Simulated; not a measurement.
# Molecular dynamics of H-capped C nanocrystal (octahedron) (26 atoms)

Wanted: a short trajectory of H-capped C nanocrystal (octahedron) (26 atoms) with its pair distributions.

Calculated with an electronic-structure code; Kohn-Sham DFT, PBE+D3(BJ), PAW (set soft_2), plane waves.

Report form: the programs' logs are mostly left out.

## 1. Set-up

The cell holds 26 atoms: 10 C and 16 H. Cell: a = 13.826 Å, b = 13.826 Å, c = 13.826 Å, α = 90.0°, β = 90.0°, γ = 90.0°. It derives from C (diamond-structure). Octahedron of size parameter 4.7 Å cut from diamond-structure C (a = 3.567 Å), atoms with fewer than two neighbours dropped, broken bonds capped with H, 9 Å of vacuum; minimised with a classical potential. Regions: crystal, 10 atoms (10 C); hydrogen, 16 atoms (16 H). Vacuum lies along a, b and c.

## 2. Dynamics started at 600 K

A Nosé–Hoover thermostat steers the temperature while disturbing the dynamics little. The time step is 0.5 fs, short enough for the stretching of bonds to hydrogen.

Contents of input.yaml:

```yaml
crystal:
  lattice:
    - [13.82562, 0.0, 0.0]
    - [0.0, 13.82562, 0.0]
    - [0.0, 0.0, 13.82562]
  atoms:
    - { symbol: C, position: [0.43557, 0.43557, 0.43557] }
    - { symbol: C, position: [0.3708, 0.5, 0.5] }
    - { symbol: C, position: [0.43557, 0.56443, 0.56443] }
    - { symbol: C, position: [0.5, 0.3708, 0.5] }
    - { symbol: C, position: [0.56443, 0.43557, 0.56443] }
    - { symbol: C, position: [0.5, 0.5, 0.3708] }
    - { symbol: C, position: [0.56443, 0.56443, 0.43557] }
    - { symbol: C, position: [0.5, 0.5, 0.6292] }
[... 14 atom lines left out ...]
    - { symbol: H, position: [0.45517, 0.67605, 0.45517] }
    - { symbol: H, position: [0.54483, 0.67605, 0.54483] }
    - { symbol: H, position: [0.67605, 0.54483, 0.54483] }
    - { symbol: H, position: [0.67605, 0.45517, 0.45517] }
kpoints:
  mp_grid: { grid: [1, 1, 1] }
hamiltonian:
  xc: pbe
  dispersion: d3bj
scf:
  occupations: { method: gaussian, width: 0.05 }
output:
  forces: true
md:
  timestep: 0.5
  n_steps: 200
  ensemble: nvt_nose_hoover
  temperature: 600
  initial_velocities: maxwell_boltzmann
  seed: 1055
```

Started as:

```sh
dft run input.yaml --threads 4 --pin off --max-ram 8192MiB --backend cpu --events-out ev --progress --plain --runs-dir out
```

It took 6.7 min on 4 threads of Arm Neoverse V1, shared host; peak memory 1.3 GiB.

The program notes that it switched symmetry off.

The trajectory, sampled:

| time (fs) | T (K) | potential (meV/atom) | conserved (meV/atom) |
| --- | --- | --- | --- |
| 0.0 | 600 | 0.0 | 0.00 |
| 6.5 | 200 | 50.1 | 0.27 |
| 13.5 | 344 | 32.5 | 0.33 |
| 20.0 | 192 | 51.8 | 0.38 |
| 26.5 | 337 | 34.1 | 0.22 |
| 33.5 | 310 | 38.1 | 0.16 |
| 40.0 | 367 | 32.1 | 0.21 |
| 46.5 | 315 | 39.7 | 0.24 |
| 53.5 | 369 | 34.6 | 0.30 |
| 60.0 | 314 | 43.0 | 0.31 |
| 66.5 | 347 | 40.3 | 0.28 |
| 73.5 | 338 | 43.0 | 0.24 |
| 80.0 | 438 | 32.2 | 0.16 |
| 86.5 | 311 | 49.7 | 0.29 |
| 93.5 | 308 | 51.8 | 0.38 |
| 100.0 | 400 | 41.8 | 0.37 |

Mean square displacement from the first frame to the last: C 0.060 Å², H 0.17 Å².

Positions (Å) and forces (eV/Å) at 100.0 fs:

```xyz
26
Lattice="13.826 0.000 0.000 0.000 13.826 0.000 0.000 0.000 13.826" Properties=species:S:1:pos:R:3:forces:R:3 pbc="T T T"
C     6.087    6.184    5.856   -2.395    0.897   -1.711
C     5.116    6.963    6.801    2.909    1.186    0.201
C     6.008    7.704    7.895   -0.166   -0.393   -2.389
C     6.873    5.157    6.604   -0.083   -0.051    0.970
C     7.682    5.893    7.731   -1.549    1.508   -1.067
C     6.994    7.203    5.150    0.419    0.414   -0.713
C     7.971    7.885    6.204   -2.107   -0.748    0.313
C     6.691    6.662    8.708    1.368   -1.148   -1.288
C     7.014    8.655    7.167   -0.416    0.140   -0.068
C     8.720    6.826    7.041   -1.515    0.462    1.058
H     5.404    5.753    5.014    1.022    0.130    1.190
H     4.423    6.339    7.291   -1.214   -0.880    0.496
H     4.680    7.762    6.224   -0.817    0.207   -0.379
H     5.433    8.435    8.390   -1.289    0.478    1.353
H     7.553    4.620    5.927    0.058   -0.120    0.083
H     6.156    4.430    7.058    0.481    0.153   -0.143
H     8.133    5.162    8.310    1.394   -1.549    1.192
H     6.401    7.982    4.522    0.645   -0.862    1.264
H     7.532    6.649    4.348    0.280    0.189    0.416
H     8.571    8.590    5.677    1.017    0.573   -0.382
H     6.061    5.871    9.100   -0.758   -0.067    0.244
H     7.279    7.010    9.536    0.441    0.625    0.673
H     6.362    9.408    6.562    1.193   -0.803    0.996
H     7.545    9.134    8.035   -0.026    0.204   -0.954
H     9.413    7.255    7.768   -0.119    0.483    0.336
H     9.325    6.162    6.514    1.226   -1.028   -1.690
```

Mean square displacement against time lag:

| time lag (fs) | C (Å²) | H (Å²) |
| --- | --- | --- |
| 0.5 | 2.3e-5 | 2.0e-4 |
| 2.5 | 5.4e-4 | 0.00473 |
| 4.5 | 0.00158 | 0.0131 |
| 6.5 | 0.00287 | 0.0221 |
| 10.5 | 0.00566 | 0.0376 |
| 12.5 | 0.00708 | 0.0452 |
| 14.5 | 0.00836 | 0.0521 |
| 17.0 | 0.00957 | 0.0565 |
| 19.0 | 0.0102 | 0.0555 |
| 21.0 | 0.0106 | 0.0526 |
| 23.0 | 0.0112 | 0.0512 |
| 27.0 | 0.0129 | 0.0572 |
| 29.0 | 0.0139 | 0.0619 |
| 31.0 | 0.0149 | 0.0666 |
| 33.5 | 0.0162 | 0.0741 |
| 35.5 | 0.0174 | 0.0827 |
| 37.5 | 0.0186 | 0.0920 |
| 39.5 | 0.0196 | 0.0997 |
| 43.5 | 0.0211 | 0.107 |
| 45.5 | 0.0219 | 0.110 |
| 47.5 | 0.0230 | 0.115 |
| 50.0 | 0.0247 | 0.123 |

The drift taken off is the plain mean over atoms, not the centre of mass, so with hydrogen in the cell the heavy atoms' values at short lags are too large.

Over the second half of 100 fs the temperature averages 355 K with swings of 40 K r.m.s. The conserved energy stays within 0.40 meV/atom, peak to peak. From first frame to last H has the largest mean square displacement, 0.17 Å² at the end; the farthest move is 0.61 Å. The mean temperature of 355 K lies well off the 600 K of the input, so the thermostat hasn't yet brought the run to equilibrium. The run spans 0.10 ps, too short for its means to be equilibrium values.

## 3. Structure statistics late in the run

The g(r) is a mean over the second half; what follows it is taken at the last frame.

Mean of 14 frames; normalised to the volume that the atoms fill. g(r), total and by pair (bins of 0.1 Å):

| r (Å) | total | H-H | H-C | C-C |
| --- | --- | --- | --- | --- |
| 0.95 | 0.00 | 0.00 | 0.00 | 0.00 |
| 1.05 | 4.69 | 0.00 | 9.90 | 0.00 |
| 1.15 | 5.82 | 0.00 | 12.30 | 0.00 |
| 1.25 | 0.00 | 0.00 | 0.00 | 0.00 |
| 1.35 | 0.00 | 0.00 | 0.00 | 0.00 |
| 1.45 | 0.32 | 0.00 | 0.00 | 2.14 |
| 1.55 | 3.64 | 0.00 | 0.00 | 24.60 |
| 1.65 | 0.21 | 0.33 | 0.00 | 0.57 |
| 1.75 | 0.92 | 2.42 | 0.00 | 0.00 |
| 1.85 | 0.41 | 1.07 | 0.00 | 0.00 |
| 1.95 | 0.11 | 0.20 | 0.06 | 0.00 |
| 2.05 | 0.59 | 0.00 | 1.25 | 0.00 |
| 2.15 | 3.19 | 0.10 | 6.67 | 0.00 |
| 2.25 | 2.45 | 0.80 | 4.54 | 0.00 |
| 2.35 | 0.74 | 1.48 | 0.36 | 0.07 |
| 2.45 | 2.08 | 3.23 | 0.10 | 5.45 |
| 2.55 | 2.80 | 3.44 | 0.37 | 8.90 |
| 2.65 | 1.43 | 1.99 | 1.12 | 1.01 |
| 2.75 | 1.08 | 0.58 | 1.82 | 0.00 |
| 2.85 | 0.94 | 0.38 | 1.27 | 1.33 |
| 2.95 | 0.99 | 0.07 | 0.59 | 4.63 |
| 3.05 | 0.30 | 0.00 | 0.17 | 1.47 |
| 3.15 | 0.06 | 0.00 | 0.12 | 0.04 |
| 3.25 | 0.21 | 0.00 | 0.45 | 0.00 |
| 3.35 | 0.60 | 0.01 | 1.25 | 0.00 |
| 3.45 | 1.37 | 0.10 | 2.82 | 0.00 |
| 3.55 | 1.16 | 0.23 | 1.89 | 1.20 |
| 3.65 | 0.45 | 0.85 | 0.24 | 0.09 |
| 3.75 | 0.42 | 0.98 | 0.10 | 0.00 |
| 3.85 | 0.59 | 0.97 | 0.47 | 0.00 |
| 3.95 | 0.82 | 0.57 | 1.28 | 0.00 |
| 4.05 | 0.52 | 0.45 | 0.74 | 0.00 |
| 4.15 | 0.28 | 0.56 | 0.14 | 0.00 |
| 4.25 | 0.52 | 0.89 | 0.40 | 0.00 |
| 4.35 | 0.57 | 0.93 | 0.45 | 0.00 |
| 4.45 | 0.26 | 0.52 | 0.14 | 0.00 |
| 4.55 | 0.02 | 0.05 | 0.00 | 0.00 |
| 4.65 | 0.00 | 0.01 | 0.00 | 0.00 |
| 4.75 | 0.03 | 0.07 | 0.00 | 0.00 |
| 4.85 | 0.10 | 0.27 | 0.00 | 0.00 |
| 4.95 | 0.21 | 0.54 | 0.00 | 0.00 |
| 5.05 | 0.28 | 0.75 | 0.00 | 0.00 |
| 5.15 | 0.12 | 0.32 | 0.00 | 0.00 |
| 5.25 | 0.03 | 0.07 | 0.00 | 0.00 |

Bonds by pair of elements; cutoffs follow the first minimum of g(r), held within bounds set by covalent radii, and pairs that aren't listed don't count as bonded:

| pair A-B | cutoff (Å) | bonds | mean length (Å) | spread (Å) | shortest (Å) | B about A | A about B |
| --- | --- | --- | --- | --- | --- | --- | --- |
| H-C | 1.34 | 16 | 1.09 | 0.042 | 1.04 | 1 | 1.6 |
| C-C | 1.85 | 12 | 1.55 | 0.033 | 1.49 | 2.4 | 2.4 |

How many atoms have how many bonded neighbours:

| element | mean | 1 | 4 |
| --- | --- | --- | --- |
| C | 4 | 0 | 10 |
| H | 1 | 16 | 0 |

Bond angles, per cent of each kind in bins of 5°:

| angle (°) | C-C-H | C-C-C |
| --- | --- | --- |
| 95–100 | 2.8 | 0.0 |
| 100–105 | 13.9 | 5.6 |
| 105–110 | 36.1 | 50.0 |
| 110–115 | 33.3 | 44.4 |
| 115–120 | 13.9 | 0.0 |

Bond angles (no mean is given where the spread exceeds 20°):

| angle | count | mean (°) | spread (°) |
| --- | --- | --- | --- |
| C-C-H | 36 | 110 | 4.7 |
| C-C-C | 18 | 109 | 2.4 |
| H-C-H | 6 | 108 | 5.1 |

First main peaks of g(r), for some of the pairs, lie near 1.78 Å (H-H), 1.11 Å (H-C) and 1.54 Å (C-C). By these cutoffs all C atoms have 4 and all H atoms have 1 bonded neighbour. The C-C-H angle averages 110° with a spread of 5°.

## 4. Single point at the last frame

The last frame is solved again with fuller output, to read the electronic structure of a thermally displaced geometry.

Contents of input.yaml:

```yaml
crystal:
  lattice:
    - [13.82562, 0.0, 0.0]
    - [0.0, 13.82562, 0.0]
    - [0.0, 0.0, 13.82562]
  atoms:
    - { symbol: C, position: [0.44026, 0.44727, 0.42356] }
    - { symbol: C, position: [0.37004, 0.50364, 0.49192] }
    - { symbol: C, position: [0.43458, 0.55722, 0.57103] }
    - { symbol: C, position: [0.49714, 0.373, 0.47767] }
    [... 16 atom lines left out ...]
    - { symbol: H, position: [0.43842, 0.42464, 0.65817] }
    - { symbol: H, position: [0.5265, 0.50703, 0.6897] }
    - { symbol: H, position: [0.46019, 0.68045, 0.47462] }
    - { symbol: H, position: [0.54569, 0.66067, 0.58116] }
    - { symbol: H, position: [0.68082, 0.52474, 0.56186] }
    - { symbol: H, position: [0.67446, 0.44566, 0.47114] }
kpoints:
  mp_grid: { grid: [1, 1, 1] }
hamiltonian:
  xc: pbe
  dispersion: d3bj
scf:
  occupations: { method: gaussian, width: 0.05 }
output:
  forces: true
  populations: true
  dos:
    method: { smearing: { sigma: 0.1 } }
    de: 0.1
    projected:
      site_lists:
        C: [C]
        H: [H]
        crystal: [0, 1, 2, 3, 4, 5, 6, 7, 8, 9]
        hydrogen: [10, 11, 12, 13, 14, 15, 16, 17, 18, 19, 20, 21, 22, 23, 24, 25]
  eigenvalues: true
  write_density: true
  write_potential: true
  volumetric_format: npy
```

Run time: 5.5 s. Hardware: 4 threads; peak memory 1.3 GiB.

The program notes that the exchange-correlation potential is rough where the density is thin.

The run gave:

* free energy: -2766.8495 eV
* free energy per atom: -106.4173 eV/atom
* SCF cycles: 8
* r.m.s. force component: 1.002 eV/Å
* longest force: 3.147 eV/Å
* Fermi energy: -3.057 eV
* gap (highest filled to lowest empty level): 5.362 eV
* spilling of the projection: 0.01223

Length of the force by element:

| element | coordination | atoms | mean length of the force (eV/Å) | spread | least | most |
| --- | --- | --- | --- | --- | --- | --- |
| C | all | 10 | 1.98 | 0.870 | 0.445 | 3.15 |
| H | all | 16 | 1.25 | 0.646 | 0.156 | 2.40 |

Löwdin charges by element (they lack the spilled electrons, 0.026 e an atom on average):

| element | coordination | atoms | mean charge (e) | spread | least | most |
| --- | --- | --- | --- | --- | --- | --- |
| C | all | 10 | -0.219 | 0.0925 | -0.319 | -0.0796 |
| H | all | 16 | 0.180 | 0.0178 | 0.148 | 0.205 |

By region:

| region | atoms | mean length of the force (eV/Å) |
| --- | --- | --- |
| crystal | 10 | 1.98 |
| hydrogen | 16 | 1.25 |

States in the cell by windows of 1 eV, zero at the Fermi level; the larger projections on atomic orbitals stand beside the total:

| from (eV) | to (eV) | total | crystal | C p | H s | hydrogen | C s |
| --- | --- | --- | --- | --- | --- | --- | --- |
| -14 | -13 | 0.0 | 0.0 | 0.0 | 0.0 | 0.0 | 0.0 |
| -13 | -12 | 4.0 | 3.0 | 1.0 | 1.0 | 1.0 | 2.0 |
| -12 | -11 | 0.5 | 0.3 | 0.2 | 0.1 | 0.1 | 0.1 |
| -11 | -10 | 5.5 | 4.3 | 2.6 | 1.1 | 1.1 | 1.7 |
| -10 | -9 | 2.0 | 1.4 | 1.3 | 0.5 | 0.5 | 0.1 |
| -9 | -8 | 0.0 | 0.0 | 0.0 | 0.0 | 0.0 | 0.0 |
| -8 | -7 | 8.0 | 5.4 | 4.7 | 2.4 | 2.4 | 0.7 |
| -7 | -6 | 6.4 | 5.1 | 5.0 | 1.2 | 1.2 | 0.0 |
| -6 | -5 | 5.7 | 4.1 | 4.0 | 1.5 | 1.5 | 0.1 |
| -5 | -4 | 7.6 | 5.9 | 5.9 | 1.7 | 1.7 | 0.0 |
| -4 | -3 | 4.4 | 3.3 | 3.2 | 1.1 | 1.1 | 0.0 |
| -3 | -2 | 4.0 | 2.8 | 2.8 | 1.2 | 1.2 | 0.0 |
| -2 | 2 | 0.0 | 0.0 | 0.0 | 0.0 | 0.0 | 0.0 |
| 2 | 3 | 2.0 | 0.3 | 0.0 | 0.5 | 0.5 | 0.2 |
| 3 | 4 | 15.2 | 1.3 | 0.7 | 1.9 | 1.9 | 0.7 |
| 4 | 5 | 22.5 | 1.1 | 0.6 | 1.4 | 1.4 | 0.5 |

Between -18 and -14 eV lie 8 more states.

The levels nearest the highest filled one (over half full), pooled over k-points and spins:

| level less the highest filled one (eV) | occupation |
| --- | --- |
| -1.52 | 2 |
| -1.37 | 2 |
| -1.16 | 2 |
| -0.733 | 2 |
| -0.132 | 2 |
| 0 | 2 |
| 5.36 | 0 |
| 6.14 | 0 |
| 6.16 | 0 |
| 6.22 | 0 |
| 6.41 | 0 |
| 6.44 | 0 |

Valence density in the ac plane at fractional y = 0.494, with atoms of C and H within 0.2 Å of it. It is the smooth field of the valence electrons, not physical close to the nuclei.

Ten steps, logarithmic in the rise over the least value, from '0' (0.0 e/Å³) to '9' (1.8 e/Å³), each cell a mean:
```
000000000000000000000000000000000000000
000000000000000000000000000000000000000
000000000000000000000000000000000000000
000000000000000000000000000000000000000
000000000000000000000000000000000000000
000000000000000001122210000000000000000
000000000000000123467642000000000000000
000000000000001346899853100000000000000
000000000000012468999753222110000000000
000000000011234578998765555531000000000
000000000124677777766678898752000000000
000000000136899986544679999742000000000
000000000125799987654578998641000000000
000000000013567888887666655421000000000
000000000001234578999864321100000000000
000000000000012346799975210000000000000
000000000000001123568974200000000000000
000000000000000001234442100000000000000
000000000000000000001110000000000000000
000000000000000000000000000000000000000
000000000000000000000000000000000000000
000000000000000000000000000000000000000
000000000000000000000000000000000000000
000000000000000000000000000000000000000
```
Columns run along a (13.8 Å), rows up along c (13.8 Å). Atoms in or near the plane, at fractional coordinates: C at (0.37, 0.49), C at (0.48, 0.63), C at (0.63, 0.51), H at (0.54, 0.31), H at (0.53, 0.69).

Electrostatic potential energy in the ac plane at fractional y = 0.494, with atoms of C and H within 0.2 Å of it. With pseudopotentials it is smooth inside the atoms' cores, unlike the true potential.

Ten even steps from '0' (-19 eV) to '9' (1 eV), each cell a mean:
```
999999999999999999999999999999999999999
999999999999999999999999999999999999999
999999999999999999999999999999999999999
999999999999999999999999999999999999999
999999999999999999999999999999999999999
999999999999999999999999999999999999999
999999999999999999985689999999999999999
999999999999999997420279999999999999999
999999999999999971000589999999999999999
999999999999999863002688987899999999999
999999999998766666677764222589999999999
999999999998400037888750001799999999999
999999999999600026788863114899999999999
999999999999975520255788889999999999999
999999999999999864100279999999999999999
999999999999999997300169999999999999999
999999999999999999873048999999999999999
999999999999999999998889999999999999999
999999999999999999999999999999999999999
999999999999999999999999999999999999999
999999999999999999999999999999999999999
999999999999999999999999999999999999999
999999999999999999999999999999999999999
999999999999999999999999999999999999999
```
Columns run along a (13.8 Å; values clipped at the 3rd and 97th percentile), rows up along c (13.8 Å). Atoms in or near the plane, at fractional coordinates: C at (0.37, 0.49), C at (0.48, 0.63), C at (0.63, 0.51), H at (0.54, 0.31), H at (0.53, 0.69).

Mean Löwdin charges: C -0.22, H +0.18 e (they miss 1.2 % of the electrons, so they add up to more than the cell's charge). Charges this small depend on the projection, at times even in sign.

Local excerpt of 15 atoms (numbers count through the whole input) about C2, which bears the longest force; x, y, z are measured from there.

| atom | x | y | z | distance (Å) | bonds | Löwdin charge (e) | Fx | Fy | Fz (eV/Å) |
| --- | --- | --- | --- | --- | --- | --- | --- | --- | --- |
| C2 | 0.00 | 0.00 | 0.00 | 0.00 | 4 | -0.31 | 2.91 | 1.19 | 0.20 |
| H12 | -0.69 | -0.62 | 0.49 | 1.05 | 1 | 0.19 | -1.21 | -0.88 | 0.50 |
| H13 | -0.44 | 0.80 | -0.58 | 1.08 | 1 | 0.18 | -0.82 | 0.21 | -0.38 |
| C1 | 0.97 | -0.78 | -0.95 | 1.56 | 4 | -0.08 | -2.40 | 0.89 | -1.71 |
| C3 | 0.89 | 0.74 | 1.09 | 1.59 | 4 | -0.12 | -0.16 | -0.40 | -2.39 |
| H11 | 0.29 | -1.21 | -1.79 | 2.18 | 1 | 0.15 | 1.02 | 0.13 | 1.19 |
| H14 | 0.32 | 1.47 | 1.59 | 2.19 | 1 | 0.20 | -1.29 | 0.48 | 1.35 |
| C8 | 1.58 | -0.30 | 1.91 | 2.49 | 4 | -0.31 | 1.37 | -1.15 | -1.28 |
| C6 | 1.88 | 0.24 | -1.65 | 2.51 | 4 | -0.28 | 0.42 | 0.41 | -0.71 |
| C4 | 1.76 | -1.81 | -0.20 | 2.53 | 4 | -0.28 | -0.08 | -0.05 | 0.97 |
| C9 | 1.90 | 1.69 | 0.37 | 2.57 | 4 | -0.26 | -0.42 | 0.14 | -0.07 |
| H21 | 0.95 | -1.09 | 2.30 | 2.71 | 1 | 0.18 | -0.76 | -0.07 | 0.24 |
| H16 | 1.04 | -2.53 | 0.26 | 2.75 | 1 | 0.17 | 0.48 | 0.15 | -0.14 |
| H23 | 1.25 | 2.44 | -0.24 | 2.75 | 1 | 0.15 | 1.19 | -0.80 | 1.00 |
| H18 | 1.28 | 1.02 | -2.28 | 2.81 | 1 | 0.15 | 0.65 | -0.86 | 1.26 |

The column of bonds counts only the pairs H-C within 1.34 Å, C-C within 1.85 Å; other neighbours, such as metal atoms beside each other in a compound, aren't counted, and periodic images can show an atom twice.

## 5. A changed input

A doubtful change is made on purpose, to see how the program answers.

This step: Kohn-Sham DFT, PBE+D3(BJ), PAW (set soft_2), localised support functions (low).

input.yaml, the sections that differ from step 4:

```yaml
scf:
  occupations: { method: gaussian, width: 0.05 }
  eigensolver: { kind: { support_functions: { accuracy: low } } }
  max_iter: 50
  mixing: { beta: 1.0, preconditioner: none, ndim: 1 }
output:
  forces: true
# crystal, kpoints, hamiltonian: as in step 4
```

It took 92 s on 4 threads; peak memory 2.5 GiB.

Residual by cycle:

cycle, log10 residual and a bar from the least value:
```
        1        1.6 
        5        3.4 #####################
       10        3.9 ###########################
       14        4.0 ############################
       19        4.2 ##############################
       23        3.9 ###########################
       28        4.1 ##############################
       32        4.1 ##############################
       37        4.1 #############################
       41        3.9 ##########################
       46        3.6 ########################
       50        3.6 ########################
```

The run stopped without converging, so none of its numbers is a property of the system.

After 50 cycles the residual stands at 4300, against 9260 at cycle 26 and a least value of 43. The cap of 50 cycles in the input ended the loop.

The program's message: “Error: did not converge after 50 iterations: dr2 = 4.30e3 (threshold 5.20e-6), under the density mixer `anderson`, which `scf.mixing.algorithm: auto` chose by the deck's other keys (type `scf.mixing.a …”

The fault in the input: mixing far too strong (scf.mixing.beta = 1.0, scf.mixing.ndim = 1 and scf.mixing.preconditioner = "none"). The fix is to take out the scf.mixing keys.

## 6. Summary of results

```yaml
mean_temperature_second_half: 354.8 K
temperature_swing_second_half: 39.66 K
slope_of_the_conserved_energy_against_time_by_least_squares: 0.7135 meV/atom/ps
free_energy_per_atom: -106.4173 eV/atom
r_m_s_force_component: 1.002 eV/Å
spacing_of_highest_filled_and_lowest_empty_level: 5.362 eV
wall_time_of_the_3_dft_runs: 8.4 min
```

What this shows: Over the second half of 100 fs the temperature averages 355 K with swings of 40 K r.m.s. The conserved energy stays within 0.40 meV/atom, peak to peak. The mean temperature of 355 K lies well off the 600 K of the input, so the thermostat hasn't yet brought the run to equilibrium. The run spans 0.10 ps, too short for its means to be equilibrium values. Counting bonds as in the table, all C atoms have 4 and all H atoms have 1 bonded neighbour. Between filled and empty levels lie 5.36 eV (at Γ alone); a semilocal functional tends to put such gaps too low.

Caveats: The name gives the shape as built, which the classical minimisation can have changed.

[Logs are printed without paths, hosts, clocks, repeated set-up lines and the standing remarks that a program may print on its own settings, such as how far it seeks lower states.]

[Hosts, paths, dates, database ids (printed as entryN), source tags and the programs' standing remarks are cut or masked in the printed files.]
